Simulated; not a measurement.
# MgS(100) slab (72 atoms): cheaper and dearer calculations compared, part 4 of 4

One fixed geometry of MgS(100) slab (72 atoms) is solved on a ladder of settings. A setting counts as converged where the r.m.s. difference of forces stays under 1 % of the r.m.s. force.

Kohn-Sham DFT, PBE, PAW (set soft_2), plane waves.

The cell: 36 Mg and 36 S. Beside vacuum, support functions can miss their usual error bounds without a warning. Only the Γ point is sampled in the main run, in a cell whose shortest periodic width is 11 Å.

So far. Step 10 (Cutoff 500 eV): Forces differ from the reference by 0.04 meV/Å r.m.s., 0.014 % of their size, well within a tolerance of 1 %; the energy by -0.16 meV/atom. Step 11 (A repeat): Forces differ from the reference by 0.001 meV/Å r.m.s., 2.0e-4 % of their size.

## 13. The reference in detail

With the settings judged, the reference run is read for its physics.

Neighbours are counted within 3.02 Å (Mg-S).

Length of the force by element and coordination:

```tsv
element	coordination	atoms	mean length of the force (eV/Å)	spread	least	most
Mg	all	36	0.404	0.255	0.0502	0.810
Mg	5	18	0.648	0.0777	0.512	0.810
Mg	6	18	0.159	0.0647	0.0502	0.35
S	all	36	0.455	0.208	0.110	0.799
S	5	18	0.641	0.0889	0.451	0.799
S	6	18	0.269	0.0974	0.110	0.439
```

Löwdin charges by element and coordination (they lack the spilled electrons, 0.071 e an atom on average):

```tsv
element	coordination	atoms	mean charge (e)	spread	least	most
Mg	all	36	1.45	0.0055	1.44	1.46
Mg	5	18	1.45	0.0019	1.45	1.46
Mg	6	18	1.44	0.0016	1.44	1.45
S	all	36	-1.31	0.0067	-1.32	-1.30
S	5	18	-1.30	0.0023	-1.31	-1.30
S	6	18	-1.31	0.0011	-1.32	-1.31
```

States in the cell by windows of 1 eV, zero at the Fermi level; the larger projections on atomic orbitals stand beside the total:

```tsv
from (eV)	to (eV)	total	S p	Mg s	S s
-14	-13	0.0	0.0	0.0	0.0
-13	-12	2.6	0.0	1.0	1.6
-12	-11	42.3	0.4	5.8	35.9
-11	-10	27.1	0.1	0.5	26.3
-10	-5	0.0	0.0	0.0	0.0
-5	-4	7.4	5.6	1.5	0.2
-4	-3	56.0	45.9	7.5	1.8
-3	-2	36.7	32.3	2.7	0.7
-2	-1	40.8	38.8	0.5	0.2
-1	0	73.0	70.9	0.4	0.2
0	1	2.3	2.2	0.0	0.0
1	2	0.0	0.0	0.0	0.0
2	3	2.0	0.1	1.1	0.5
3	4	26.1	2.8	13.5	1.0
4	5	32.5	2.6	11.0	0.8
```

With fixed occupations the program's Fermi level is the highest filled level; weight inside the gap is the broadening of levels at its edges.

The stored curve holds about 288 of the 576 electrons; the rest, give or take the few that broadening carries across the Fermi level, lie in deeper levels below its range.

The levels nearest the highest filled one (over half full), pooled over k-points and spins:

```tsv
level less the highest filled one (eV)	occupation
-0.137	2
-0.119	2
-0.107	2
-0.103	2
-0.0021	2
0	2
2.86	0
3.20	0
3.52	0
3.54	0
3.56	0
3.57	0
```

Planar average of the electrostatic potential energy along the normal, with the Fermi level as zero, after a running mean with a triangular window 4 Å wide at its base:

```tsv
height (Å)	potential energy (eV)
0.0	4.80
0.6	4.80
1.3	4.80
1.9	4.80
2.5	4.80
3.1	4.79
3.8	4.73
4.4	4.45
4.9	3.39
5.5	1.28
6.2	-1.77
6.8	-3.46
7.4	-3.66
8.0	-3.31
8.7	-3.29
9.3	-3.63
9.9	-3.62
10.5	-3.26
11.2	-3.21
11.8	-3.52
12.4	-3.67
12.9	-3.34
13.7	-3.24
14.2	-3.55
14.8	-3.63
15.4	-2.30
16.1	0.66
16.7	2.94
17.3	4.28
17.9	4.69
18.6	4.78
19.2	4.79
19.8	4.80
20.3	4.80
21.1	4.80
21.7	4.80
```

Valence density in the ca plane at fractional y = 0.000, with atoms of Mg and S within 0.2 Å of it. It is the smooth field of the valence electrons, not physical close to the nuclei.

Ten steps, logarithmic in the rise over the least value, from '0' (0 e/Å³) to '9' (23 e/Å³), each cell a mean:
```
00000000000004784112333331127861123333310000
00000000000000221001233221001210012233210000
00000000000000000000111100000000001111100000
00000000000000000000000000000000000000000000
00000000000000000000001000000000000011000000
00000000000000000001122210000000001222100000
00000000000002552012333321014641112333310000
00000000000005996112332332138982123323320000
00000000000004885112333331127862123333310000
00000000000000121001233221001210012233210000
00000000000000000000111100000000000111100000
00000000000000000000000000000000000000000000
00000000000000000000011000000000000111000000
00000000000000000001122210000000011222100000
00000000000001452011333321114531112333210000
00000000000005996112331332138982123313320000
00000000000004885112333332127862123333310000
00000000000000231001233221002210012233210000
00000000000000000000111100000000000111100000
00000000000000000000000000000000000000000000
00000000000000000000001000000000000011000000
00000000000000000001122210000000011222100000
00000000000002552012333321014641112333210000
00000000000005996112332332138972123313320000
```
Columns run along c (16.0 Å, from fractional 0.07 to 0.81 of the cell), rows up along a (11.0 Å). Atoms in or near the plane, at fractional coordinates: Mg at (0.32, 0.00), Mg at (0.56, 0.00), S at (0.44, 0.00), S at (0.68, 0.00), Mg at (0.32, 0.33), Mg at (0.56, 0.33), S at (0.44, 0.34), S at (0.68, 0.34), Mg at (0.32, 0.67), Mg at (0.56, 0.67), S at (0.44, 0.67), S at (0.68, 0.67).

ELF in the ca plane at fractional y = 0.000, with atoms of Mg and S within 0.2 Å of it. It is the smooth field of the valence electrons, not physical close to the nuclei.

Ten even steps from '0' (0.00) to '9' (0.87), each cell a mean:
```
00000000000003443069953798214431499747997521
00000000000000110037999985101100268999986310
00000000000011100013577641000000024677642100
00000000000001110000111100000100000111110000
00000000000001110001234320000100012344321000
00000000000000000025799863100000147899875210
00000000000001331058988997202320389878997421
00000000000003334169931698224341499503997531
00000000000003443069953798214441399746997521
00000000000000110037999985100100268999986310
00000000000001000013577641000000024666642100
00000000000001110000111100000100000111110000
00000000000001110001244320000100012344321000
00000000000000000025799874100000147899874210
00000000000001331048987998302320389878987421
00000000000003434159930599324341499404997521
00000000000002443059964798314441499747997421
00000000000000110037999986201100268999986310
00000000000001000002567641000000014666642100
00000000000001110000111100001100000111110000
00000000000001110001234310001100002344321000
00000000000000000025899873100000147899875210
00000000000001331058988997203320389878987421
00000000000004334169931698224341499504997521
```
Columns run along c (16.0 Å, from fractional 0.07 to 0.81 of the cell), rows up along a (11.0 Å). Atoms in or near the plane, at fractional coordinates: Mg at (0.32, 0.00), Mg at (0.56, 0.00), S at (0.44, 0.00), S at (0.68, 0.00), Mg at (0.32, 0.33), Mg at (0.56, 0.33), S at (0.44, 0.34), S at (0.68, 0.34), Mg at (0.32, 0.67), Mg at (0.56, 0.67), S at (0.44, 0.67), S at (0.68, 0.67).

Mean Löwdin charges: Mg +1.45, S -1.31 e (they miss 0.89 % of the electrons, so they add up to more than the cell's charge). The largest share in the top eV of filled states is S p (99 % of the projected weight), and in the lowest eV of empty states Mg s (77 % of the projected weight). The potential stands 4.80 eV above the highest filled level over the upper face and 4.80 eV under the lower one, a reading of the ionisation potential at this level on the run's k-points.

## 14. Structure statistics

These statistics describe the geometry on which the runs were made.

Normalised to the volume that the atoms fill. g(r), total and by pair (bins of 0.2 Å):

```tsv
r (Å)	total	Mg-Mg	Mg-S	S-S
2.50	2.79	0.00	5.60	0.00
2.70	2.62	0.00	5.25	0.00
2.90	0.00	0.00	0.00	0.00
3.10	0.00	0.00	0.00	0.00
3.30	0.00	0.00	0.00	0.00
3.50	0.06	0.00	0.00	0.23
3.70	4.86	9.84	0.00	9.63
3.90	0.00	0.00	0.00	0.00
4.10	0.00	0.00	0.00	0.00
4.30	0.00	0.00	0.00	0.00
4.50	1.96	0.00	3.93	0.00
4.70	0.00	0.00	0.00	0.00
4.90	0.00	0.00	0.00	0.00
5.10	0.63	1.27	0.00	1.25
5.30	0.60	1.19	0.00	1.22
5.50	0.00	0.00	0.00	0.00
5.70	1.03	0.00	2.06	0.00
5.90	2.51	0.00	5.02	0.00
6.10	0.00	0.00	0.00	0.00
6.30	2.27	4.55	0.00	4.56
6.50	0.35	0.70	0.00	0.70
6.70	0.00	0.00	0.00	0.00
6.90	0.00	0.00	0.00	0.00
7.10	0.00	0.00	0.00	0.00
7.30	0.90	1.85	0.00	1.75
7.50	0.08	0.12	0.00	0.21
7.70	0.98	0.00	1.95	0.00
7.90	1.04	0.00	2.10	0.00
```

Bonds by pair of elements; cutoffs follow the first minimum of g(r), held within bounds set by covalent radii, and pairs that aren't listed don't count as bonded:

```tsv
pair A-B	cutoff (Å)	bonds	mean length (Å)	spread (Å)	shortest (Å)	B about A	A about B
Mg-S	3.02	198	2.6	0.028	2.52	5.5	5.5
```

How many atoms have how many bonded neighbours:

```tsv
element	mean	5	6
Mg	5.5	18	18
S	5.5	18	18
```

With the cutoffs above, 50 % of Mg atoms have 5 and as many 6 and 50 % of S atoms have 5 and as many 6 bonded neighbours.

The surroundings of S30, picked at random, nearest first, numbered as they follow in the input and with coordinates relative to it.

```tsv
atom	x	y	z	distance (Å)	bonds	Löwdin charge (e)	Fx	Fy	Fz (eV/Å)
S30	0.00	0.00	0.00	0.00	6	-1.31	0.23	0.14	0.10
Mg29	-1.83	-1.82	0.00	2.58	6	1.45	0.14	-0.05	0.14
Mg37	-1.79	1.88	0.00	2.59	6	1.44	-0.08	-0.19	-0.03
Mg53	1.85	-1.82	0.00	2.60	6	1.44	0.03	0.09	0.08
Mg27	0.06	0.01	-2.62	2.62	6	1.45	-0.15	0.03	0.05
Mg61	1.86	1.86	-0.01	2.63	6	1.44	0.03	-0.14	0.04
Mg31	0.02	0.01	2.65	2.65	5	1.45	0.04	-0.06	-0.80
S44	-1.79	-1.83	-2.55	3.61	6	-1.31	-0.22	0.00	-0.33
S6	-3.62	-0.01	0.05	3.62	6	-1.31	-0.22	0.25	-0.18
S48	-1.79	-1.85	2.58	3.64	5	-1.30	-0.10	0.11	0.75
```

The column of bonds counts only the pairs Mg-S within 3.02 Å; other neighbours, such as metal atoms beside each other in a compound, aren't counted, and periodic images can show an atom twice.

## 15. Outcome

```yaml
free_energy_per_atom: -1414.2295 eV/atom
r_m_s_force_component: 0.2823 eV/Å
spacing_of_highest_filled_and_lowest_empty_level: 2.862 eV
potential_in_mid_vacuum_over_the_fermi_level: 4.798 eV
wall_time_of_the_10_dft_runs: 9.2 min
```

Tightening the reference moves its forces by 0.014 % with a cutoff of 500 eV, 6.7 % with the k-mesh 2×2×1 and 0.075 % with cutting off the images along the normal, so it isn't converged in k-sampling. Of the other numerical variants, cutoff 300 eV (0.25 %) and support functions low (0.28 %) stay within 1 % of the reference. Among the changes of functional, dispersion, potentials or spin set against this reference, functional r2SCAN (500 eV) moves the forces most, by 26 meV/Å r.m.s. (9.1 %). At 72 atoms the run with support functions low takes roughly 3.2 times the time of plane waves (whose run also made extra analyses, so the like-for-like ratio is larger), in 14 SCF cycles against 7. Differences between support functions and plane waves include what basis error the plane-wave run still has.

Filled and empty levels are parted by 2.86 eV at Γ alone; the mesh holds the band edges only if they fold onto it, so the gap at this level can be narrower or closed, and states at the surface or the caps may set it. The potential stands 4.80 eV above the highest filled level over the upper face and 4.80 eV under the lower one, a reading of the ionisation potential at this level on the run's k-points. With the cutoffs above, 50 % of Mg atoms have 5 and as many 6 and 50 % of S atoms have 5 and as many 6 bonded neighbours.

**Limits.** In the spin-polarised runs the search for a state of lower energy was switched off. The geometry was built by rule, was displaced at random and isn't relaxed at this level: its force components are 0.28 eV/Å r.m.s. Charged cells carry a uniform neutralising background, with no correction for images.

Wall times in the study that this comes from, which may hold more runs than are used here (MgS, 72 atoms), all on 4 threads of Arm Neoverse V2, shared host:

| run | level | charge | k-mesh | cutoff | runs | wall time |
| --- | --- | --- | --- | --- | --- | --- |
| SCF and DOS | PBE | 0 | 1×1×1 | 420 eV | 3 | 26 to 57 s each |
| SCF and DOS | PBE | 0 | 1×1×1 | 620 eV | 1 | 53 s |
| SCF and DOS | PBE, low-accuracy support functions | 0 | 1×1×1 | 420 eV | 1 | 93 s |
| SCF and DOS (altered settings) | PBE | 0 | 1×1×1 | 300 eV | 1 | 17 s |
| SCF and DOS | PBE | 0 | 2×2×1 | 420 eV | 1 | 2.1 min |
| SCF and DOS | PBE, spin-polarised | -1 | 1×1×1 | 420 eV | 1 | 47 s |
| SCF and DOS | r2SCAN | 0 | 1×1×1 | 500 eV | 1 | 66 s |
| SCF and DOS | PBE | 0 | 1×1×1 | 500 eV | 1 | 35 s |

[Logs are printed without paths, hosts, clocks, repeated set-up lines and the standing remarks that a program may print on its own settings, such as how far it seeks lower states.]

[Hosts, paths, dates, database ids (printed as entryN), source tags and the programs' standing remarks are cut or masked in the printed files.]
